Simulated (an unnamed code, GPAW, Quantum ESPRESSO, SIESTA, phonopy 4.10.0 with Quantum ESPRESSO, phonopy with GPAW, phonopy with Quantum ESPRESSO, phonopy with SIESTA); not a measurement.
# BaSnTe3 (Pm-3m): frozen phonons in the unit cell

Aim: the zone-centre modes of BaSnTe3 (Pm-3m) from the forces on displaced atoms, in more than one program.

Method: DFT PBE, scalar-relativistic, plane waves, JTH PAW pseudopotentials (first level), in Quantum ESPRESSO 7.5.

The structure was built from a prototype and need not be the compound's stable phase.

### Step 1. Set-up

The structure is cubic, space group Pm-3m (No. 221). Conventional cell: a = 6.092 Å, b = 6.092 Å, c = 6.092 Å, α = 90.00°, β = 90.00°, γ = 90.00°. Nearest to Ba lie 12 Te at 4.31 Å. Nearest to Sn lie 6 Te at 3.05 Å. Te has 2 Sn at 3.05 Å and 4 Ba at 4.31 Å nearest. Farther neighbours and most contacts between anions are not listed.

As a file:

```cif
data_structure
_symmetry_space_group_name_H-M 'Pm-3m'
_symmetry_Int_Tables_number 221
_cell_length_a 6.0916
_cell_length_b 6.0916
_cell_length_c 6.0916
_cell_angle_alpha 90.000
_cell_angle_beta 90.000
_cell_angle_gamma 90.000
_cell_volume 226.04
loop_
_atom_site_label
_atom_site_type_symbol
_atom_site_symmetry_multiplicity
_atom_site_Wyckoff_symbol
_atom_site_fract_x
_atom_site_fract_y
_atom_site_fract_z
_atom_site_occupancy
Ba1 Ba 1 a 0.00000 0.00000 0.00000 1
Sn1 Sn 1 b 0.50000 0.50000 0.50000 1
Te1 Te 3 c 0.50000 0.50000 0.00000 1
```

### Step 2. A probe with smearing

A cheap run with smearing and empty bands tells whether the crystal has a gap, which sets the smearing width and the k meshes later on.

This step: DFT PBE, scalar-relativistic, plane waves, PAW; PAW set soft_1 (unnamed code).

Contents of input.yaml:

```yaml
crystal:
  lattice:
    - [6.0916, 0.0, 0.0]
    - [0.0, 6.0916, 0.0]
    - [0.0, 0.0, 6.0916]
  atoms:
    - { symbol: Ba, position: [0.0, 0.0, 0.0] }
    - { symbol: Sn, position: [0.5, 0.5, 0.5] }
    - { symbol: Te, position: [0.5, 0.5, 0.0] }
    - { symbol: Te, position: [0.5, 0.0, 0.5] }
    - { symbol: Te, position: [0.0, 0.5, 0.5] }
kpoints:
  mp_grid: { grid: [4, 4, 4] }
hamiltonian:
  xc: pbe
  pseudopotentials: { kind: paw, paw: { folder: soft_1 } }
scf:
  occupations: { method: gaussian, width: 0.1 }
output:
  forces: true
  stress: true
  eigenvalues: true
```

On the command line:

```console
$ dft run input.yaml --threads 4 --pin off --max-ram 9216MiB --backend cpu --events-out ev --progress --plain --runs-dir out
```

Numbers of over 12 decimals in the logs are rounded to 6 here.

What it wrote:

```text
Engine: dft, aarch64-unknown-linux-gnu
Pseudopotentials: kind: paw
Pseudopotential: Ba, paw, valence charge 10, recommended cutoff 420 eV (normal), soft_1/Ba.paw
Pseudopotential: Sn, paw, valence charge 14, recommended cutoff 420 eV (normal), soft_1/Sn.paw
Pseudopotential: Te, paw, valence charge 16, recommended cutoff 420 eV (normal), soft_1/Te.paw
Functional definition: PBE
  parameter kappa = 0.804
  parameter beta = 0.066725
  exchange = pbe_x(kappa = kappa, mu = beta*pi^2/3)
  correlation = pbe_c(beta = beta)
Crystal: 5 atoms, lattice volume = 226.045 Å³
Basis set: ecut = 420 eV, 4385 PW (Γ), exchange–correlation on 90×90×90 points (8 copies of the dense FFT grid, shifted against one another)
Bands: 44, of which v1, the nominal top of the filled ones, is band 36 counted from 1 (35 counted from 0)
Symmetry: 48 space group operations
Space group: Pm-3m (ITA 221), of the structure as read, at distance tolerance 6.1e-5 Å
[...]
--- Forces (eV/Å), atoms counted from 1 ---
  atom   1  Ba    -0.00000000     0.00000000     0.00000000
  atom   2  Sn     0.00000000     0.00000000    -0.00000000
  atom   3  Te    -0.00000000    -0.00000000     0.00000000
  atom   4  Te     0.00000000    -0.00000000     0.00000000
  atom   5  Te     0.00000000    -0.00000000     0.00000000
  max |Σ_I F_I| component: 4.89e-29 eV/Å
--- Stress (GPa, compression-positive) ---
       -3.603739      -0.000000       0.000000
        0.000000      -3.603739       0.000000
        0.000000       0.000000      -3.603739
  P = ⅓ Tr σ = -3.6037 GPa (-36.037 kbar)
--- Band table (eV; the first three rows and the last of 10) ---
  k-point 0: bands = [... 32 lower, 4.9434, 4.9434, 5.1270, 5.1270, 5.1270, 7.4184, 7.7621, 7.7621, ... 2 higher]
  k-point 1: bands = [... 32 lower, 4.7114, 4.7114, 4.9288, 5.0013, 5.0013, 8.0679, 8.2223, 8.2555, ... 2 higher]
  k-point 2: bands = [... 32 lower, 4.4734, 4.4827, 4.9128, 4.9128, 5.8945, 7.3178, 8.3365, 8.7779, ... 2 higher]
  k-point 9: bands = [... 32 lower, 5.0149, 5.8566, 5.8566, 5.8566, 6.9006, 6.9006, 6.9006, 7.5164, ... 2 higher]
[key lines of the parts left out:]
SCF converged after 9 iterations
Free energy (F): -32916.675427 eV
Fermi energy:    5.406149 eV
```

It took 2.1 s on 4 threads of Arm Neoverse V2, shared host; peak memory 0.6 GiB.

Numbers from this step:

| Quantity | Value |
| --- | --- |
| pressure | -3.604 GPa |
| volume per atom | 45.21 Å³ |
| gap on the k-mesh | 0 eV |

No gap opens on this mesh, so smearing is kept; the start stands at -3.6 GPa.

### Step 3. Relaxing the cell, Quantum ESPRESSO PBE

A level has its own equilibrium cell, which is sought here; levels that aren't relaxed below take the first one's cell. Plane waves with JTH PAW potentials: the basis doesn't move with the atoms and converges with the cutoff.

This step: DFT PBE, scalar-relativistic, plane waves, JTH PAW pseudopotentials (Quantum ESPRESSO 7.5).

Contents of relax.py:

```python
import os
import numpy as np
from ase.io import read, write
from ase.calculators.espresso import Espresso, EspressoProfile
from ase.constraints import FixSymmetry
from ase.optimize import BFGS
from ase.filters import FrechetCellFilter

def calculator(label):
    return Espresso(profile=EspressoProfile(command='mpirun -n 4 pw.x -nk 4', pseudo_dir=os.path.abspath('pseudo')), directory=label,
                    pseudopotentials={'Ba': 'Ba.upf', 'Sn': 'Sn.upf', 'Te': 'Te.upf'}, kpts=(6, 6, 6),
                    input_data=dict(ecutwfc=54.0, ecutrho=270.0, occupations='smearing', smearing='fd', degauss=0.00735, conv_thr=1e-10,
                                    mixing_beta=0.7, electron_maxstep=200, tprnfor=True, tstress=True, disk_io='none'))

atoms = read('POSCAR')
atoms.set_constraint(FixSymmetry(atoms, symprec=1e-3))
atoms.calc = calculator('relax')
opt = BFGS(FrechetCellFilter(atoms), trajectory='relax.traj')
if not opt.run(fmax=0.002, steps=80):
    raise RuntimeError('relaxation not converged')
print('cell', atoms.cell.cellpar().round(4), 'volume per atom', round(atoms.get_volume() / len(atoms), 4))
```

Contents of POSCAR:

```
Ba Sn Te
 1.0000000000000000
     6.0915999999999997    0.0000000000000000    0.0000000000000000
     0.0000000000000000    6.0915999999999997    0.0000000000000000
     0.0000000000000000    0.0000000000000000    6.0915999999999997
 Ba  Sn  Te 
   1   1   3
Direct
  0.0000000000000000  0.0000000000000000  0.0000000000000000
  0.5000000000000000  0.5000000000000000  0.5000000000000000
  0.5000000000000000  0.5000000000000000  0.0000000000000000
  0.5000000000000000  0.0000000000000000  0.5000000000000000
  0.0000000000000000  0.5000000000000000  0.5000000000000000
```

On the command line:

```console
$ python relax.py
```

What it wrote:

```text
[clock times left out]
Step          Energy          fmax
BFGS:    0   -26752.163175        0.953377
BFGS:    1   -26752.200490        0.910334
BFGS:    2   -26752.517369        0.137043
BFGS:    3   -26752.521174        0.030135
BFGS:    4   -26752.521809        0.000789
cell [ 5.803  5.803  5.803 90.    90.    90.   ] volume per atom 39.0831
```

The steps of the relaxation:

| step | energy less that of the first step (eV) | volume (Å³) |
| --- | --- | --- |
| 1 | 0.0000 | 226.04 |
| 2 | -0.0373 | 224.20 |
| 3 | -0.3542 | 198.85 |
| 4 | -0.3580 | 194.67 |
| 5 | -0.3586 | 195.42 |

| conventional cell, symmetrised | before | after | change |
| --- | --- | --- | --- |
| a (Å) | 6.092 | 5.803 | -4.7 % |
| b (Å) | 6.092 | 5.803 | -4.7 % |
| c (Å) | 6.092 | 5.803 | -4.7 % |
| volume (Å³/atom) | 45.21 | 39.08 | -13.6 % |

The relaxed structure:

```xyz
5
Lattice="5.8030 0.0000 0.0000 0.0000 5.8030 0.0000 0.0000 0.0000 5.8030" Properties=species:S:1:pos:R:3 pbc="T T T"
Ba    0.0000    0.0000    0.0000
Sn    2.9015    2.9015    2.9015
Te    2.9015    2.9015    0.0000
Te    2.9015    0.0000    2.9015
Te    0.0000    2.9015    2.9015
```

Worked out from the results:

```yaml
volume_per_atom: 39.08 Å³
```

The cutoff is raised for this step, since the stress converges more slowly than the forces and a low one would shrink the cell.

### Step 4. Displaced cells, Quantum ESPRESSO PBE (own cell)

At the zone centre all cells move alike, so single atoms of the unit cell are moved, by 0.02 Å along the few directions that symmetry leaves unlike.

Contents of forces.py:

```python
import os
import numpy as np
from ase.io import read, write
from ase.calculators.espresso import Espresso, EspressoProfile
from glob import glob

def calculator(label):
    return Espresso(profile=EspressoProfile(command='mpirun -n 4 pw.x -nk 4', pseudo_dir=os.path.abspath('pseudo')), directory=label,
                    pseudopotentials={'Ba': 'Ba.upf', 'Sn': 'Sn.upf', 'Te': 'Te.upf'}, kpts=(6, 6, 6),
                    input_data=dict(ecutwfc=40.0, ecutrho=200.0, occupations='smearing', smearing='fd', degauss=0.00735, conv_thr=1e-10,
                                    mixing_beta=0.7, electron_maxstep=200, tprnfor=True, tstress=False, disk_io='none'))

forces = []
for name in sorted(glob('POSCAR-*')):
    atoms = read(name, format='vasp')
    atoms.calc = calculator(name.replace('POSCAR', 'disp'))
    forces.append(atoms.get_forces())
    print(name, 'energy', round(atoms.get_potential_energy(), 6), 'eV  largest force', round(float(abs(forces[-1]).max()), 5), 'eV/A', flush=True)
np.save('forces.npy', np.array(forces))
```

Contents of POSCAR:

```
Ba Sn Te
 1.0000000000000000
     5.8030047999999974    0.0000000000000000    0.0000000000000000
     0.0000000000000000    5.8030047999999974    0.0000000000000000
     0.0000000000000000    0.0000000000000000    5.8030047999999974
 Ba  Sn  Te 
   1   1   3
Direct
  0.0000000000000000  0.0000000000000000  0.0000000000000000
  0.5000000000000000  0.5000000000000000  0.5000000000000000
  0.5000000000000000  0.5000000000000000  0.0000000000000000
  0.5000000000000000  0.0000000000000000  0.5000000000000000
  0.0000000000000000  0.5000000000000000  0.5000000000000000
```

Contents of displace.py:

```python
import phonopy
from phonopy.interface.calculator import read_crystal_structure, write_supercells_with_displacements

cell, info = read_crystal_structure('POSCAR', interface_mode='vasp')
ph = phonopy.Phonopy(cell, supercell_matrix=[1, 1, 1], primitive_matrix='P')
ph.generate_displacements(distance=0.02)
write_supercells_with_displacements('vasp', ph.supercell, ph.supercells_with_displacements)
ph.save('phonopy_disp.yaml')
print(len(ph.supercells_with_displacements), 'displaced supercells of', len(ph.supercell), 'atoms')
```

On the command line:

```console
$ python displace.py
$ python forces.py
```

What it wrote:

```text
POSCAR-001 energy -26752.503186 eV  largest force 0.00559 eV/A
POSCAR-002 energy -26752.502529 eV  largest force 0.08979 eV/A
POSCAR-003 energy -26752.502604 eV  largest force 0.08214 eV/A
```

The largest force components lie between 0.0056 and 0.090 eV/Å. The forces are taken at 40 Ry, well under the cutoff of the relaxation, so they carry a larger basis error.

### Step 5. Force constants by phonopy, Quantum ESPRESSO PBE (own cell)

Forces over shifts give the constants, symmetry fills in the rest, and the drift of the forces is removed so that the acoustic modes vanish at Γ.

Contents of phonons.py:

```python
import numpy as np
import phonopy

ph = phonopy.load('phonopy_disp.yaml', produce_fc=False, is_nac=False)
f = np.load('forces.npy')
ph.forces = f - f.mean(axis=1, keepdims=True)
ph.produce_force_constants()
ph.symmetrize_force_constants()
ph.run_qpoints([[0, 0, 0]])
print('THz', np.round(ph.qpoints.frequencies[0], 3))
ph.set_irreps([0, 0, 0], degeneracy_tolerance=0.05)
ph.show_irreps()
```

On the command line:

```console
$ python phonons.py
```

What it wrote:

```text
THz [-1.461 -1.461 -1.461 -1.111 -1.111 -1.111 -0.482 -0.482 -0.482 -0.
  0.     0.     4.271  4.271  4.271]

-------------------------------
  Irreducible representations
-------------------------------
q-point: [0. 0. 0.]
Point group: m-3m
Point group at q-point: m-3m

Original rotation matrices:

     1         2         3         4         5         6
 --------  --------  --------  --------  --------  --------
  1  0  0  -1  0  0   0 -1  0   0  1  0  -1  0  0   1  0  0
  0  1  0   0 -1  0   1  0  0  -1  0  0   0 -1  0   0  1  0
  0  0  1   0  0 -1   0  0  1   0  0 -1   0  0  1   0  0 -1

     7         8         9        10        11        12
 --------  --------  --------  --------  --------  --------
  0  1  0   0 -1  0   1  0  0  -1  0  0   0 -1  0   0  1  0
 -1  0  0   1  0  0   0 -1  0   0  1  0  -1  0  0   1  0  0
  0  0  1   0  0 -1   0  0 -1   0  0  1   0  0 -1   0  0  1

    13        14        15        16        17        18
 --------  --------  --------  --------  --------  --------
 -1  0  0   1  0  0   0  1  0   0 -1  0   0  0  1   0  0 -1
  0  1  0   0 -1  0   1  0  0  -1  0  0   1  0  0  -1  0  0
  0  0 -1   0  0  1   0  0 -1   0  0  1   0  1  0   0 -1  0

    19        20        21        22        23        24
 --------  --------  --------  --------  --------  --------
  0  0  1   0  0 -1   0  0  1   0  0 -1   0  0  1   0  0 -1
  0 -1  0   0  1  0  -1  0  0   1  0  0   0  1  0   0 -1  0
  1  0  0  -1  0  0   0 -1  0   0  1  0  -1  0  0   1  0  0

    25        26        27        28        29        30
 --------  --------  --------  --------  --------  --------
  0  0 -1   0  0  1   0  0 -1   0  0  1   0  0 -1   0  0  1
  1  0  0  -1  0  0   0 -1  0   0  1  0  -1  0  0   1  0  0
  0 -1  0   0  1  0  -1  0  0   1  0  0   0  1  0   0 -1  0

    31        32        33        34        35        36
 --------  --------  --------  --------  --------  --------
  0  0 -1   0  0  1   0  1  0   0 -1  0   1  0  0  -1  0  0
[...]
37        38        39        40        41        42
 --------  --------  --------  --------  --------  --------
[...]
43        44        45        46        47        48
 --------  --------  --------  --------  --------  --------
[...]
Transformation matrix:

 1.000  0.000  0.000
 0.000  1.000  0.000
 0.000  0.000  1.000

Rotation matrices after transformation matrix:

     E         i        C4        S4       C4^2       sgh
 --------  --------  --------  --------  --------  --------
[...]
C4        S4       C4^2       sgh       C2        sgd
 --------  --------  --------  --------  --------  --------
[...]
C4^2       sgh       C2        sgd       C3        S6
 --------  --------  --------  --------  --------  --------
[...]
C2        sgd       C3        S6        C4        S4
 --------  --------  --------  --------  --------  --------
[...]
C3        S6        C2        sgd       C3        S6
 --------  --------  --------  --------  --------  --------
[...]
C4        S4        C3        S6        C4        S4
 --------  --------  --------  --------  --------  --------
[...]
0  1  0   0 -1  0   0  0  1   0  0 -1   0  0  1   0  0 -1
  1  0  0  -1  0  0   1  0  0  -1  0  0   0 -1  0   0  1  0

    C3        S6        C2        sgd       C3        S6
 --------  --------  --------  --------  --------  --------
  0 -1  0   0  1  0  -1  0  0   1  0  0   0 -1  0   0  1  0
  0  0  1   0  0 -1   0  0  1   0  0 -1   0  0 -1   0  0  1
 -1  0  0   1  0  0   0  1  0   0 -1  0   1  0  0  -1  0  0

    C2        sgd       C3        S6        C4        S4
 --------  --------  --------  --------  --------  --------
 -1  0  0   1  0  0   0  1  0   0 -1  0   1  0  0  -1  0  0
  0  0 -1   0  0  1   0  0 -1   0  0  1   0  0 -1   0  0  1
  0 -1  0   0  1  0  -1  0  0   1  0  0   0  1  0   0 -1  0

Character table:

  1 (  -1.461): T1u
    ( 3,   0.0) ( 3, 180.0) ( 1,   0.0) ( 1, 180.0) ( 1, 180.0) ( 1,   0.0)
    ( 1,   0.0) ( 1, 180.0) ( 1, 180.0) ( 1,   0.0) ( 1, 180.0) ( 1,   0.0)
    ( 1, 180.0) ( 1,   0.0) ( 1, 180.0) ( 1,   0.0) ( 0,   0.0) ( 0,   0.0)
    ( 1, 180.0) ( 1,   0.0) ( 0,   0.0) ( 0,   0.0) ( 1,   0.0) ( 1, 180.0)
    ( 0,   0.0) ( 0,   0.0) ( 1, 180.0) ( 1,   0.0) ( 0,   0.0) ( 0,   0.0)
    ( 1,   0.0) ( 1, 180.0) ( 0,   0.0) ( 0,   0.0) ( 1,   0.0) ( 1, 180.0)
    ( 0,   0.0) ( 0,   0.0) ( 1, 180.0) ( 1,   0.0) ( 0,   0.0) ( 0,   0.0)
    ( 1, 180.0) ( 1,   0.0) ( 0,   0.0) ( 0,   0.0) ( 1,   0.0) ( 1, 180.0)

  4 (  -1.111): T2u
    ( 3,   0.0) ( 3, 180.0) ( 1, 180.0) ( 1,   0.0) ( 1, 180.0) ( 1,   0.0)
    ( 1, 180.0) ( 1,   0.0) ( 1, 180.0) ( 1,   0.0) ( 1,   0.0) ( 1, 180.0)
    ( 1, 180.0) ( 1,   0.0) ( 1,   0.0) ( 1, 180.0) ( 0,   0.0) ( 0,   0.0)
    ( 1,   0.0) ( 1, 180.0) ( 0,   0.0) ( 0,   0.0) ( 1, 180.0) ( 1,   0.0)
    ( 0,   0.0) ( 0,   0.0) ( 1,   0.0) ( 1, 180.0) ( 0,   0.0) ( 0,   0.0)
    ( 1, 180.0) ( 1,   0.0) ( 0,   0.0) ( 0,   0.0) ( 1, 180.0) ( 1,   0.0)
    ( 0,   0.0) ( 0,   0.0) ( 1,   0.0) ( 1, 180.0) ( 0,   0.0) ( 0,   0.0)
    ( 1,   0.0) ( 1, 180.0) ( 0,   0.0) ( 0,   0.0) ( 1, 180.0) ( 1,   0.0)

  7 (  -0.482): T1u
[...]
10 (  -0.000): T1u
[...]
13 (   4.271): T1u
    ( 3,   0.0) ( 3, 180.0) ( 1,   0.0) ( 1, 180.0) ( 1, 180.0) ( 1,   0.0)
    ( 1,   0.0) ( 1, 180.0) ( 1, 180.0) ( 1,   0.0) ( 1, 180.0) ( 1,   0.0)
    ( 1, 180.0) ( 1,   0.0) ( 1, 180.0) ( 1,   0.0) ( 0,   0.0) ( 0,   0.0)
    ( 1, 180.0) ( 1,   0.0) ( 0,   0.0) ( 0,   0.0) ( 1,   0.0) ( 1, 180.0)
    ( 0,   0.0) ( 0,   0.0) ( 1, 180.0) ( 1,   0.0) ( 0,   0.0) ( 0,   0.0)
    ( 1,   0.0) ( 1, 180.0) ( 0,   0.0) ( 0,   0.0) ( 1,   0.0) ( 1, 180.0)
    ( 0,   0.0) ( 0,   0.0) ( 1, 180.0) ( 1,   0.0) ( 0,   0.0) ( 0,   0.0)
    ( 1, 180.0) ( 1,   0.0) ( 0,   0.0) ( 0,   0.0) ( 1,   0.0) ( 1, 180.0)
```

Worked out from the results:

```yaml
highest_optical_zone_centre_mode_no_lo_to_term: 142.5 cm⁻¹
lowest_optical_zone_centre_mode: -48.74 cm⁻¹
```

No LO-TO term; unit eigenvectors of the mass-weighted matrix. The modes at Γ (shares of kinetic energy by element, %) (negative means imaginary):

| mode | frequency (cm⁻¹) | symmetry | Ba % | Sn % | Te % |
| --- | --- | --- | --- | --- | --- |
| 1 | -48.7 | T1u | 16 | 20 | 63 |
| 2 | -48.7 | T1u | 16 | 20 | 63 |
| 3 | -48.7 | T1u | 16 | 20 | 63 |
| 4 | -37.1 | T2u | 0 | 0 | 100 |
| 5 | -37.1 | T2u | 0 | 0 | 100 |
| 6 | -37.1 | T2u | 0 | 0 | 100 |
| 7 | -16.1 | T1u | 62 | 25 | 13 |
| 8 | -16.1 | T1u | 62 | 25 | 13 |
| 9 | -16.1 | T1u | 62 | 25 | 13 |
| 10 | 0.0 | T1u | 21 | 19 | 60 |
| 11 | 0.0 | T1u | 21 | 19 | 60 |
| 12 | 0.0 | T1u | 21 | 19 | 60 |
| 13 | 142.5 | T1u | 0 | 36 | 64 |
| 14 | 142.5 | T1u | 0 | 36 | 64 |
| 15 | 142.5 | T1u | 0 | 36 | 64 |

Displacements in mode 3 (-48.7 cm⁻¹), the largest set to 1:
```
Ba1 -0.72  0.20  0.30
Sn2 -0.87  0.24  0.36
Te3  1.00 -0.27  0.17
Te4  1.00  0.11 -0.42
Te5 -0.42 -0.27 -0.42
```

Displacements in mode 6 (-37.1 cm⁻¹), the largest set to 1:
```
Ba1  0.00  0.00  0.00
Sn2  0.00  0.00  0.00
Te3 -0.14  0.14  0.00
Te4  0.14  0.00 -1.00
Te5  0.00 -0.14  1.00
```

The lowest optical mode at Γ is imaginary, 49i cm⁻¹.

### Step 6. The level's own cell, GPAW PBE

A level has its own equilibrium cell, which is sought here; levels that aren't relaxed below take the first one's cell. Plane waves don't move with the atoms and converge with the cutoff; the PAW setups add fixed atomic parts.

This step: DFT PBE, scalar-relativistic, plane waves, GPAW PAW setups (GPAW 26.7.0).

Contents of relax.py:

```python
import os
import numpy as np
from ase.io import read, write
from gpaw import GPAW, PW, FermiDirac
from ase.constraints import FixSymmetry
from ase.optimize import BFGS
from ase.filters import FrechetCellFilter

def calculator(label):
    return GPAW(mode=PW(650), xc='PBE', kpts={'size': (6, 6, 6), 'gamma': True}, occupations=FermiDirac(0.1),
                convergence={'forces': 1e-4, 'density': 1e-7}, maxiter=200, txt=label + '.txt')

atoms = read('POSCAR')
atoms.set_constraint(FixSymmetry(atoms, symprec=1e-3))
atoms.calc = calculator('relax')
opt = BFGS(FrechetCellFilter(atoms), trajectory='relax.traj')
if not opt.run(fmax=0.002, steps=80):
    raise RuntimeError('relaxation not converged')
print('cell', atoms.cell.cellpar().round(4), 'volume per atom', round(atoms.get_volume() / len(atoms), 4))
```

POSCAR is that of step 4.

On the command line:

```console
$ mpirun -n 4 gpaw python relax.py
```

What it wrote:

```text
[clock times left out]
Step          Energy          fmax
BFGS:    0      -18.436035        0.035796
BFGS:    1      -18.436081        0.033390
BFGS:    2      -18.436414        0.000303
cell [ 5.7942  5.7942  5.7942 90.     90.     90.    ] volume per atom 38.9051
cell [ 5.7942  5.7942  5.7942 90.     90.     90.    ] volume per atom 38.9051
cell [ 5.7942  5.7942  5.7942 90.     90.     90.    ] volume per atom 38.9051
cell [ 5.7942  5.7942  5.7942 90.     90.     90.    ] volume per atom 38.9051
```

Step by step:

| step | energy less that of the first step (eV) | volume (Å³) |
| --- | --- | --- |
| 1 | 0.0000 | 195.42 |
| 2 | 0.0000 | 195.36 |
| 3 | -0.0004 | 194.53 |

| conventional cell, symmetrised | before | after | change |
| --- | --- | --- | --- |
| a (Å) | 5.803 | 5.794 | -0.2 % |
| b (Å) | 5.803 | 5.794 | -0.2 % |
| c (Å) | 5.803 | 5.794 | -0.2 % |
| volume (Å³/atom) | 39.08 | 38.91 | -0.5 % |

Final coordinates:

```cif
data_structure
_symmetry_space_group_name_H-M 'P 1'
_symmetry_Int_Tables_number 1
_cell_length_a 5.7942
_cell_length_b 5.7942
_cell_length_c 5.7942
_cell_angle_alpha 90.000
_cell_angle_beta 90.000
_cell_angle_gamma 90.000
_cell_volume 194.53
loop_
_atom_site_label
_atom_site_type_symbol
_atom_site_fract_x
_atom_site_fract_y
_atom_site_fract_z
_atom_site_occupancy
Ba1 Ba 0.00000 0.00000 0.00000 1
Sn2 Sn 0.50000 0.50000 0.50000 1
Te3 Te 0.50000 0.50000 0.00000 1
Te4 Te 0.50000 0.00000 0.50000 1
Te5 Te 0.00000 0.50000 0.50000 1
```

Worked out from the results:

```
volume per atom : 38.91 Å³
```

Its volume is 0.5 % below that of the first level. The cutoff is raised for this step, since the stress converges more slowly than the forces and a low one would shrink the cell.

(Continued in part 2 of 2.)

[Host names and launcher messages were left out of these logs when they were recorded.]

[Logs are printed without paths, hosts, clocks, repeated set-up lines and the standing remarks that a program may print on its own settings, such as how far it seeks lower states.]

[Hosts, paths, dates, database ids (printed as entryN), source tags and the programs' standing remarks are cut or masked in the printed files.]
